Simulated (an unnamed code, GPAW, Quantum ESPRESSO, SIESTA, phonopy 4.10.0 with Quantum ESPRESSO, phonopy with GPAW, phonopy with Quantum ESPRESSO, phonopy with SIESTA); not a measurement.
**Ba3PbS (Pm-3m): zone-centre modes from displaced atoms**

Aim: the zone-centre modes of Ba3PbS (Pm-3m) from the forces on displaced atoms, in more than one program.

Method: DFT LDA, scalar-relativistic, plane waves, JTH PAW pseudopotentials (first level), in Quantum ESPRESSO 7.5.

The structure was built from a prototype and need not be the compound's stable phase.

## Step 1: The structure

It takes space group Pm-3m (No. 221, cubic). Conventional cell: a = 6.508 Å, b = 6.508 Å, c = 6.508 Å, α = 90.00°, β = 90.00°, γ = 90.00°. Pb has 12 Ba at 4.60 Å nearest. S has 6 Ba at 3.25 Å nearest. Nearest to Ba lie 2 S at 3.25 Å. Farther neighbours and most contacts between anions are not listed.

## Step 2: A first look

A cheap run with smearing and empty bands tells whether the crystal has a gap, which sets the smearing width and the k meshes later on.

This step: DFT LDA, scalar-relativistic, plane waves, PAW; PAW set soft_1 (unnamed code).

input.yaml

```yaml
crystal:
  lattice:
    - [6.5076, 0.0, 0.0]
    - [0.0, 6.5076, 0.0]
    - [0.0, 0.0, 6.5076]
  atoms:
    - { symbol: Pb, position: [0.0, 0.0, 0.0] }
    - { symbol: S, position: [0.5, 0.5, 0.5] }
    - { symbol: Ba, position: [0.5, 0.5, 0.0] }
    - { symbol: Ba, position: [0.5, 0.0, 0.5] }
    - { symbol: Ba, position: [0.0, 0.5, 0.5] }
kpoints:
  mp_grid: { grid: [4, 4, 4] }
hamiltonian:
  xc: lda
  pseudopotentials: { kind: paw, paw: { folder: soft_1 }, xc_functional: pbe }
scf:
  occupations: { method: gaussian, width: 0.1 }
output:
  forces: true
  stress: true
  eigenvalues: true
```

Started as:

```
$ dft run input.yaml --threads 4 --pin off --max-ram 9216MiB --backend cpu --events-out ev --progress --plain --runs-dir out
```

Numbers of over 12 decimals in the logs are rounded to 6 here.

Log:

```text
Engine: dft, aarch64-unknown-linux-gnu
Pseudopotentials: kind: paw
Pseudopotential: Pb, paw, valence charge 14, recommended cutoff 420 eV (normal), soft_1/Pb.paw
Pseudopotential: S, paw, valence charge 6, recommended cutoff 420 eV (normal), soft_1/S.paw
Pseudopotential: Ba, paw, valence charge 10, recommended cutoff 420 eV (normal), soft_1/Ba.paw
Functional definition: SPW92
  exchange = slater_x
  correlation = pw_c
Crystal: 5 atoms, lattice volume = 275.589 Å³
Basis set: ecut = 420 eV, 5449 PW (Γ)
Bands: 30, of which v1, the nominal top of the filled ones, is band 25 counted from 1 (24 counted from 0)
Symmetry: 48 space group operations
Space group: Pm-3m (ITA 221), of the structure as read, at distance tolerance 6.5e-5 Å
k-points: 10 of 64
Non-local potential: Pb, projectors of the file, l = 0: 2, l = 1: 2, l = 2: 2, l = 3: 1
Non-local potential: S, projectors of the file, l = 0: 2, l = 1: 2, l = 2: 1
[...]
--- Forces (eV/Å), atoms counted from 1 ---
  atom   1  Pb    -0.00000000     0.00000000    -0.00000000
  atom   2  S      0.00000000    -0.00000000     0.00000000
  atom   3  Ba    -0.00000000     0.00000000     0.00000000
  atom   4  Ba    -0.00000000    -0.00000000     0.00000000
  atom   5  Ba     0.00000000     0.00000000     0.00000000
  max |Σ_I F_I| component: 2.18e-29 eV/Å
--- Stress (GPa, compression-positive) ---
       -4.893033      -0.000000       0.000000
       -0.000000      -4.893033       0.000000
        0.000000       0.000000      -4.893033
  P = ⅓ Tr σ = -4.8930 GPa (-48.930 kbar)
--- Band table (eV; the first three rows and the last of 10) ---
  k-point 0: bands = [... 21 lower, 2.0718, 4.3670, 5.1718, 5.1718, 5.1718, 5.1730, 5.1730, 5.2965, ... 6 higher]
  k-point 1: bands = [... 21 lower, 2.0232, 3.8661, 4.8540, 4.8540, 5.1312, 5.2548, 5.4820, 5.9104, ... 6 higher]
  k-point 2: bands = [... 21 lower, 1.9778, 3.5191, 4.7171, 4.7171, 5.3560, 5.5580, 6.0238, 6.5293, ... 6 higher]
  k-point 9: bands = [... 21 lower, 0.9926, 4.6764, 4.6764, 4.6764, 5.7101, 5.7101, 5.7101, 6.0916, ... 6 higher]
[key lines of the parts left out:]
SCF converged after 10 iterations
Free energy (F): -29816.638599 eV
Fermi energy:    5.081879 eV
```

The job ended after 2.4 s (4 threads of Arm Neoverse V2, shared host; peak memory 0.58 GiB).

Numbers from this step:

```
pressure          : -4.893 GPa
volume per atom   : 55.12 Å³
gap on the k-mesh : 0 eV
```

No gap opens on this mesh, so smearing is kept; the start stands at -4.9 GPa.

## Step 3: The level's own cell, Quantum ESPRESSO LDA

A level has its own equilibrium cell, which is sought here; levels that aren't relaxed below take the first one's cell. Plane waves with JTH PAW potentials: the basis doesn't move with the atoms and converges with the cutoff.

This step: DFT LDA, scalar-relativistic, plane waves, JTH PAW pseudopotentials (Quantum ESPRESSO 7.5).

relax.py

```python
import os
import numpy as np
from ase.io import read, write
from ase.calculators.espresso import Espresso, EspressoProfile
from ase.constraints import FixSymmetry
from ase.optimize import BFGS
from ase.filters import FrechetCellFilter

def calculator(label):
    return Espresso(profile=EspressoProfile(command='mpirun -n 4 pw.x -nk 4', pseudo_dir=os.path.abspath('pseudo')), directory=label,
                    pseudopotentials={'Pb': 'Pb.upf', 'S': 'S.upf', 'Ba': 'Ba.upf'}, kpts=(6, 6, 6),
                    input_data=dict(ecutwfc=54.0, ecutrho=270.0, occupations='smearing', smearing='fd', degauss=0.00735, conv_thr=1e-10,
                                    mixing_beta=0.7, electron_maxstep=200, tprnfor=True, tstress=True, disk_io='none'))

atoms = read('POSCAR')
atoms.set_constraint(FixSymmetry(atoms, symprec=1e-3))
atoms.calc = calculator('relax')
opt = BFGS(FrechetCellFilter(atoms), trajectory='relax.traj')
if not opt.run(fmax=0.002, steps=80):
    raise RuntimeError('relaxation not converged')
print('cell', atoms.cell.cellpar().round(4), 'volume per atom', round(atoms.get_volume() / len(atoms), 4))
```

POSCAR

```
Pb S  Ba
 1.0000000000000000
     6.5076000000000001    0.0000000000000000    0.0000000000000000
     0.0000000000000000    6.5076000000000001    0.0000000000000000
     0.0000000000000000    0.0000000000000000    6.5076000000000001
 Pb  S   Ba 
   1   1   3
Direct
  0.0000000000000000  0.0000000000000000  0.0000000000000000
  0.5000000000000000  0.5000000000000000  0.5000000000000000
  0.5000000000000000  0.5000000000000000  0.0000000000000000
  0.5000000000000000  0.0000000000000000  0.5000000000000000
  0.0000000000000000  0.5000000000000000  0.5000000000000000
```

Started as:

```
$ python relax.py
```

Log:

```text
[clock times left out]
Step          Energy          fmax
BFGS:    0   -29702.447453        1.651961
BFGS:    1   -29702.561304        1.600893
BFGS:    2   -29703.361981        1.074601
BFGS:    3   -29703.788466        0.346923
BFGS:    4   -29703.821987        0.086032
BFGS:    5   -29703.825335        0.005174
BFGS:    6   -29703.825319        0.000150
cell [ 5.8871  5.8871  5.8871 90.     90.     90.    ] volume per atom 40.8059
```

Step by step:

| step | energy less that of the first step (eV) | volume (Å³) |
| --- | --- | --- |
| 1 | 0.0000 | 275.59 |
| 2 | -0.1139 | 271.71 |
| 3 | -0.9145 | 240.99 |
| 4 | -1.3410 | 213.74 |
| 5 | -1.3745 | 201.85 |
| 6 | -1.3779 | 204.16 |
| 7 | -1.3779 | 204.03 |

| conventional cell, symmetrised | before | after | change |
| --- | --- | --- | --- |
| a (Å) | 6.508 | 5.887 | -9.5 % |
| b (Å) | 6.508 | 5.887 | -9.5 % |
| c (Å) | 6.508 | 5.887 | -9.5 % |
| volume (Å³/atom) | 55.12 | 40.81 | -26.0 % |

Final coordinates:

```cif
data_structure
_symmetry_space_group_name_H-M 'P 1'
_symmetry_Int_Tables_number 1
_cell_length_a 5.8871
_cell_length_b 5.8871
_cell_length_c 5.8871
_cell_angle_alpha 90.000
_cell_angle_beta 90.000
_cell_angle_gamma 90.000
_cell_volume 204.03
loop_
_atom_site_label
_atom_site_type_symbol
_atom_site_fract_x
_atom_site_fract_y
_atom_site_fract_z
_atom_site_occupancy
Pb1 Pb 0.00000 0.00000 0.00000 1
S2 S 0.50000 0.50000 0.50000 1
Ba3 Ba 0.50000 0.50000 0.00000 1
Ba4 Ba 0.50000 0.00000 0.50000 1
Ba5 Ba 0.00000 0.50000 0.50000 1
```

Numbers from this step:

- volume per atom: 40.81 Å³

The cutoff is raised for this step, since the stress converges more slowly than the forces and a low one would shrink the cell.

## Step 4: Displaced cells, Quantum ESPRESSO LDA (own cell)

At the zone centre all cells move alike, so single atoms of the unit cell are moved, by 0.02 Å along the few directions that symmetry leaves unlike.

forces.py

```python
import os
import numpy as np
from ase.io import read, write
from ase.calculators.espresso import Espresso, EspressoProfile
from glob import glob

def calculator(label):
    return Espresso(profile=EspressoProfile(command='mpirun -n 4 pw.x -nk 4', pseudo_dir=os.path.abspath('pseudo')), directory=label,
                    pseudopotentials={'Pb': 'Pb.upf', 'S': 'S.upf', 'Ba': 'Ba.upf'}, kpts=(6, 6, 6),
                    input_data=dict(ecutwfc=40.0, ecutrho=200.0, occupations='smearing', smearing='fd', degauss=0.00735, conv_thr=1e-10,
                                    mixing_beta=0.7, electron_maxstep=200, tprnfor=True, tstress=False, disk_io='none'))

forces = []
for name in sorted(glob('POSCAR-*')):
    atoms = read(name, format='vasp')
    atoms.calc = calculator(name.replace('POSCAR', 'disp'))
    forces.append(atoms.get_forces())
    print(name, 'energy', round(atoms.get_potential_energy(), 6), 'eV  largest force', round(float(abs(forces[-1]).max()), 5), 'eV/A', flush=True)
np.save('forces.npy', np.array(forces))
```

POSCAR

```
Pb S  Ba
 1.0000000000000000
     5.8870508000000008    0.0000000000000000    0.0000000000000000
     0.0000000000000000    5.8870508000000008    0.0000000000000000
     0.0000000000000000    0.0000000000000000    5.8870508000000008
 Pb  S   Ba 
   1   1   3
Direct
  0.0000000000000000  0.0000000000000000  0.0000000000000000
  0.5000000000000000  0.5000000000000000  0.5000000000000000
  0.5000000000000000  0.5000000000000000  0.0000000000000000
  0.5000000000000000  0.0000000000000000  0.5000000000000000
  0.0000000000000000  0.5000000000000000  0.5000000000000000
```

displace.py

```python
import phonopy
from phonopy.interface.calculator import read_crystal_structure, write_supercells_with_displacements

cell, info = read_crystal_structure('POSCAR', interface_mode='vasp')
ph = phonopy.Phonopy(cell, supercell_matrix=[1, 1, 1], primitive_matrix='P')
ph.generate_displacements(distance=0.02)
write_supercells_with_displacements('vasp', ph.supercell, ph.supercells_with_displacements)
ph.save('phonopy_disp.yaml')
print(len(ph.supercells_with_displacements), 'displaced supercells of', len(ph.supercell), 'atoms')
```

Started as:

```
$ python displace.py
$ python forces.py
```

Log:

```text
POSCAR-001 energy -29703.799877 eV  largest force 0.00823 eV/A
POSCAR-002 energy -29703.798737 eV  largest force 0.1202 eV/A
POSCAR-003 energy -29703.799048 eV  largest force 0.12047 eV/A
```

The largest force components lie between 0.0082 and 0.12 eV/Å. The forces are taken at 40 Ry, well under the cutoff of the relaxation, so they carry a larger basis error.

## Step 5: Force constants by phonopy, Quantum ESPRESSO LDA (own cell)

Forces over shifts give the constants, symmetry fills in the rest, and the drift of the forces is removed so that the acoustic modes vanish at Γ.

phonons.py

```python
import numpy as np
import phonopy

ph = phonopy.load('phonopy_disp.yaml', produce_fc=False, is_nac=False)
f = np.load('forces.npy')
ph.forces = f - f.mean(axis=1, keepdims=True)
ph.produce_force_constants()
ph.symmetrize_force_constants()
ph.run_qpoints([[0, 0, 0]])
print('THz', np.round(ph.qpoints.frequencies[0], 3))
ph.set_irreps([0, 0, 0], degeneracy_tolerance=0.05)
ph.show_irreps()
```

Started as:

```
$ python phonons.py
```

Log:

```text
THz [-0.     0.     0.     0.193  0.193  0.193  0.423  0.423  0.423  2.299
  2.299  2.299  7.563  7.563  7.563]

-------------------------------
  Irreducible representations
-------------------------------
q-point: [0. 0. 0.]
Point group: m-3m
Point group at q-point: m-3m

Original rotation matrices:

     1         2         3         4         5         6
 --------  --------  --------  --------  --------  --------
  1  0  0  -1  0  0   0 -1  0   0  1  0  -1  0  0   1  0  0
  0  1  0   0 -1  0   1  0  0  -1  0  0   0 -1  0   0  1  0
  0  0  1   0  0 -1   0  0  1   0  0 -1   0  0  1   0  0 -1

     7         8         9        10        11        12
 --------  --------  --------  --------  --------  --------
  0  1  0   0 -1  0   1  0  0  -1  0  0   0 -1  0   0  1  0
 -1  0  0   1  0  0   0 -1  0   0  1  0  -1  0  0   1  0  0
  0  0  1   0  0 -1   0  0 -1   0  0  1   0  0 -1   0  0  1

    13        14        15        16        17        18
 --------  --------  --------  --------  --------  --------
 -1  0  0   1  0  0   0  1  0   0 -1  0   0  0  1   0  0 -1
  0  1  0   0 -1  0   1  0  0  -1  0  0   1  0  0  -1  0  0
  0  0 -1   0  0  1   0  0 -1   0  0  1   0  1  0   0 -1  0

    19        20        21        22        23        24
 --------  --------  --------  --------  --------  --------
  0  0  1   0  0 -1   0  0  1   0  0 -1   0  0  1   0  0 -1
  0 -1  0   0  1  0  -1  0  0   1  0  0   0  1  0   0 -1  0
  1  0  0  -1  0  0   0 -1  0   0  1  0  -1  0  0   1  0  0

    25        26        27        28        29        30
 --------  --------  --------  --------  --------  --------
  0  0 -1   0  0  1   0  0 -1   0  0  1   0  0 -1   0  0  1
  1  0  0  -1  0  0   0 -1  0   0  1  0  -1  0  0   1  0  0
  0 -1  0   0  1  0  -1  0  0   1  0  0   0  1  0   0 -1  0

    31        32        33        34        35        36
 --------  --------  --------  --------  --------  --------
  0  0 -1   0  0  1   0  1  0   0 -1  0   1  0  0  -1  0  0
[...]
37        38        39        40        41        42
 --------  --------  --------  --------  --------  --------
[...]
43        44        45        46        47        48
 --------  --------  --------  --------  --------  --------
[...]
Transformation matrix:

 1.000  0.000  0.000
 0.000  1.000  0.000
 0.000  0.000  1.000

Rotation matrices after transformation matrix:

     E         i        C4        S4       C4^2       sgh
 --------  --------  --------  --------  --------  --------
[...]
C4        S4       C4^2       sgh       C2        sgd
 --------  --------  --------  --------  --------  --------
[...]
C4^2       sgh       C2        sgd       C3        S6
 --------  --------  --------  --------  --------  --------
[...]
C2        sgd       C3        S6        C4        S4
 --------  --------  --------  --------  --------  --------
[...]
C3        S6        C2        sgd       C3        S6
 --------  --------  --------  --------  --------  --------
[...]
C4        S4        C3        S6        C4        S4
 --------  --------  --------  --------  --------  --------
[...]
0  1  0   0 -1  0   0  0  1   0  0 -1   0  0  1   0  0 -1
  1  0  0  -1  0  0   1  0  0  -1  0  0   0 -1  0   0  1  0

    C3        S6        C2        sgd       C3        S6
 --------  --------  --------  --------  --------  --------
  0 -1  0   0  1  0  -1  0  0   1  0  0   0 -1  0   0  1  0
  0  0  1   0  0 -1   0  0  1   0  0 -1   0  0 -1   0  0  1
 -1  0  0   1  0  0   0  1  0   0 -1  0   1  0  0  -1  0  0

    C2        sgd       C3        S6        C4        S4
 --------  --------  --------  --------  --------  --------
 -1  0  0   1  0  0   0  1  0   0 -1  0   1  0  0  -1  0  0
  0  0 -1   0  0  1   0  0 -1   0  0  1   0  0 -1   0  0  1
  0 -1  0   0  1  0  -1  0  0   1  0  0   0  1  0   0 -1  0

Character table:

  1 (  -0.000): T1u
    ( 3,   0.0) ( 3, 180.0) ( 1,   0.0) ( 1, 180.0) ( 1, 180.0) ( 1,   0.0)
    ( 1,   0.0) ( 1, 180.0) ( 1, 180.0) ( 1,   0.0) ( 1, 180.0) ( 1,   0.0)
    ( 1, 180.0) ( 1,   0.0) ( 1, 180.0) ( 1,   0.0) ( 0,   0.0) ( 0,   0.0)
    ( 1, 180.0) ( 1,   0.0) ( 0,   0.0) ( 0,   0.0) ( 1,   0.0) ( 1, 180.0)
    ( 0,   0.0) ( 0,   0.0) ( 1, 180.0) ( 1,   0.0) ( 0,   0.0) ( 0,   0.0)
    ( 1,   0.0) ( 1, 180.0) ( 0,   0.0) ( 0,   0.0) ( 1,   0.0) ( 1, 180.0)
    ( 0,   0.0) ( 0,   0.0) ( 1, 180.0) ( 1,   0.0) ( 0,   0.0) ( 0,   0.0)
    ( 1, 180.0) ( 1,   0.0) ( 0,   0.0) ( 0,   0.0) ( 1,   0.0) ( 1, 180.0)

  4 (   0.193): T2u
    ( 3,   0.0) ( 3, 180.0) ( 1, 180.0) ( 1,   0.0) ( 1, 180.0) ( 1,   0.0)
    ( 1, 180.0) ( 1,   0.0) ( 1, 180.0) ( 1,   0.0) ( 1,   0.0) ( 1, 180.0)
    ( 1, 180.0) ( 1,   0.0) ( 1,   0.0) ( 1, 180.0) ( 0,   0.0) ( 0,   0.0)
    ( 1,   0.0) ( 1, 180.0) ( 0,   0.0) ( 0,   0.0) ( 1, 180.0) ( 1,   0.0)
    ( 0,   0.0) ( 0,   0.0) ( 1,   0.0) ( 1, 180.0) ( 0,   0.0) ( 0,   0.0)
    ( 1, 180.0) ( 1,   0.0) ( 0,   0.0) ( 0,   0.0) ( 1, 180.0) ( 1,   0.0)
    ( 0,   0.0) ( 0,   0.0) ( 1,   0.0) ( 1, 180.0) ( 0,   0.0) ( 0,   0.0)
    ( 1,   0.0) ( 1, 180.0) ( 0,   0.0) ( 0,   0.0) ( 1, 180.0) ( 1,   0.0)

  7 (   0.423): T1u
[...]
10 (   2.299): T1u
[...]
13 (   7.563): T1u
    ( 3,   0.0) ( 3, 180.0) ( 1,   0.0) ( 1, 180.0) ( 1, 180.0) ( 1,   0.0)
    ( 1,   0.0) ( 1, 180.0) ( 1, 180.0) ( 1,   0.0) ( 1, 180.0) ( 1,   0.0)
    ( 1, 180.0) ( 1,   0.0) ( 1, 180.0) ( 1,   0.0) ( 0,   0.0) ( 0,   0.0)
    ( 1, 180.0) ( 1,   0.0) ( 0,   0.0) ( 0,   0.0) ( 1,   0.0) ( 1, 180.0)
    ( 0,   0.0) ( 0,   0.0) ( 1, 180.0) ( 1,   0.0) ( 0,   0.0) ( 0,   0.0)
    ( 1,   0.0) ( 1, 180.0) ( 0,   0.0) ( 0,   0.0) ( 1,   0.0) ( 1, 180.0)
    ( 0,   0.0) ( 0,   0.0) ( 1, 180.0) ( 1,   0.0) ( 0,   0.0) ( 0,   0.0)
    ( 1, 180.0) ( 1,   0.0) ( 0,   0.0) ( 0,   0.0) ( 1,   0.0) ( 1, 180.0)
```

Numbers from this step:

```yaml
highest_optical_zone_centre_mode_no_lo_to_term: 252.3 cm⁻¹
lowest_optical_zone_centre_mode: 6.45 cm⁻¹
```

No LO-TO term; unit eigenvectors of the mass-weighted matrix. The modes at Γ (shares of kinetic energy by element, %):

| mode | frequency (cm⁻¹) | symmetry | Pb % | S % | Ba % |
| --- | --- | --- | --- | --- | --- |
| 1 | 0.0 | T1u | 32 | 5 | 63 |
| 2 | 0.0 | T1u | 32 | 5 | 63 |
| 3 | 0.0 | T1u | 32 | 5 | 63 |
| 4 | 6.5 | T2u | 0 | 0 | 100 |
| 5 | 6.5 | T2u | 0 | 0 | 100 |
| 6 | 6.5 | T2u | 0 | 0 | 100 |
| 7 | 14.1 | T1u | 64 | 0 | 36 |
| 8 | 14.1 | T1u | 64 | 0 | 36 |
| 9 | 14.1 | T1u | 64 | 0 | 36 |
| 10 | 76.7 | T1u | 5 | 16 | 79 |
| 11 | 76.7 | T1u | 5 | 16 | 79 |
| 12 | 76.7 | T1u | 5 | 16 | 79 |
| 13 | 252.3 | T1u | 0 | 79 | 21 |
| 14 | 252.3 | T1u | 0 | 79 | 21 |
| 15 | 252.3 | T1u | 0 | 79 | 21 |

Displacements in mode 9 (14.1 cm⁻¹), the largest set to 1:
```
Pb1 -0.01  0.01  1.00
S2   0.00  0.00 -0.12
Ba3  0.00  0.00 -0.20
Ba4  0.00  0.00 -0.64
Ba5  0.00  0.00 -0.64
```

Displacements in mode 14 (252.3 cm⁻¹), the largest set to 1:
```
Pb1  0.00  0.00  0.00
S2   0.00  1.00  0.53
Ba3  0.00  0.01 -0.13
Ba4  0.00 -0.25  0.01
Ba5  0.00  0.01  0.01
```

The lowest optical mode at Γ lies at 6 cm⁻¹.

## Step 6: Displaced cells, GPAW LDA

Plane waves don't move with the atoms and converge with the cutoff; the PAW setups add fixed atomic parts.

This step: DFT LDA, scalar-relativistic, plane waves, GPAW PAW setups (GPAW 26.7.0).

forces.py

```python
import os
import numpy as np
from ase.io import read, write
from gpaw import GPAW, PW, FermiDirac
from glob import glob
from ase.parallel import parprint, world

def calculator(label):
    return GPAW(mode=PW(500), xc='LDA', kpts={'size': (6, 6, 6), 'gamma': True}, occupations=FermiDirac(0.1),
                convergence={'forces': 1e-4, 'density': 1e-7}, maxiter=200, txt=label + '.txt')

forces = []
for name in sorted(glob('POSCAR-*')):
    atoms = read(name, format='vasp')
    atoms.calc = calculator(name.replace('POSCAR', 'disp'))
    forces.append(atoms.get_forces())
    parprint(name, 'energy', round(atoms.get_potential_energy(), 6), 'eV  largest force', round(float(abs(forces[-1]).max()), 5), 'eV/A', flush=True)
if world.rank == 0:
    np.save('forces.npy', np.array(forces))
```

POSCAR is that of step 4.

displace.py is that of step 4.

Started as:

```
$ python displace.py
$ mpirun -n 4 gpaw python forces.py
```

Log:

```text
POSCAR-001 energy -21.076725 eV  largest force 0.00832 eV/A
POSCAR-002 energy -21.07562 eV  largest force 0.12001 eV/A
POSCAR-003 energy -21.074999 eV  largest force 0.11947 eV/A
```

Worked out from the results:

| Property | Result |
| --- | --- |
| net force left over, by displaced cell | 1.00e-5, 0, 0 eV/Å |

The largest force components lie between 0.0083 and 0.12 eV/Å.

[end of part 1 of 3]

[Host names and launcher messages were left out of these logs when they were recorded.]

[Logs are printed without paths, hosts, clocks, repeated set-up lines and the standing remarks that a program may print on its own settings, such as how far it seeks lower states.]

[Hosts, paths, dates, database ids (printed as entryN), source tags and the programs' standing remarks are cut or masked in the printed files.]
